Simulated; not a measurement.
## 1T-SbSeI bilayer, AA: gap against applied field, fitted and tested on a withheld row

System: 1T-SbSeI bilayer, AA, 2 I, 2 Sb and 2 Se in the cell. Cell as run: a = 4.100, b = 4.100, c = 28.214 Å, angles 90.0, 90.0, 120.0°, 6 atoms. From the study “1T-SbSeI bilayer (AA) in a perpendicular field”.

Method: plane-wave DFT, PBE-D3(BJ), built-in PAW; response to a field along the normal, atoms held. The program's warnings: xc potential rough in thin density. Semilocal functionals give gaps that are too small, and excitons are not included. The field series itself is without spin-orbit coupling.

The smaller of the gaps on the path and on the k-mesh, counted as 0 under 0.03 eV.

Computed values, one withheld:

| applied field (V/Å) | gap (eV) |
| --- | --- |
| -0.25 | 1.1803 |
| -0.03 | 1.2201 |
| 0 | 1.2193 |
| 0.03 | 1.2170 |
| 0.15 | ? |
| 0.25 | 1.1353 |

**Question.** What gap should the row at applied field = 0.15 V/Å hold? Fit a suitable law to the other rows.

**Law.** A field shifts band edges to first order where they sit on different layers and to second order through mixing, so the gap is fitted as a parabola in the field. In symbols, E_g = c0 + c1 F + c2 F², with gap in eV.

**Fit.** Least squares on 5 rows gives c0 = 1.21939, c1 = -0.089456 and c2 = -0.985443.

| applied field (V/Å) | computed | fit | computed − fit |
| --- | --- | --- | --- |
| -0.25 | 1.1803 | 1.18016 | 0.00014 |
| -0.03 | 1.2201 | 1.22119 | -0.00109 |
| 0 | 1.2193 | 1.21939 | -0.00009 |
| 0.03 | 1.2170 | 1.21582 | 0.00118 |
| 0.25 | 1.1353 | 1.13544 | -0.00014 |

The linear term is -0.0895 eV per V/Å and the quadratic one -0.985 eV per (V/Å)².

**Prediction.** At applied field = 0.15 V/Å the law predicts 1.18380 eV. The computed value is 1.1858 eV, 0.00200 above the prediction (0.2 % of it). The row lies between fitted rows, so this is an interpolation. The miss is 2.8 times the rms residual of the fit, 0.00072.

Measured cost of this study's runs, whether or not they are used above (PBE-D3(BJ), SbSeI, 6 atoms, k-mesh 12×12×1, cutoff 420 eV), all on 4 threads of Intel Xeon 6975P-C (Granite Rapids), shared host:

| run | runs | wall time |
| --- | --- | --- |
| SCF, bands and DOS | 2 | 20 to 22 s each |
| SCF and bands | 4 | 14 to 15 s each |

[Hosts, paths, dates, database ids (printed as entryN), source tags and the programs' standing remarks are cut or masked in the printed files.]

[Maps of the electrostatic potential energy from the program leave out the sawtooth potential of an applied field or a dipole correction, so their vacuum need not be flat; planar profiles and work functions include it.]
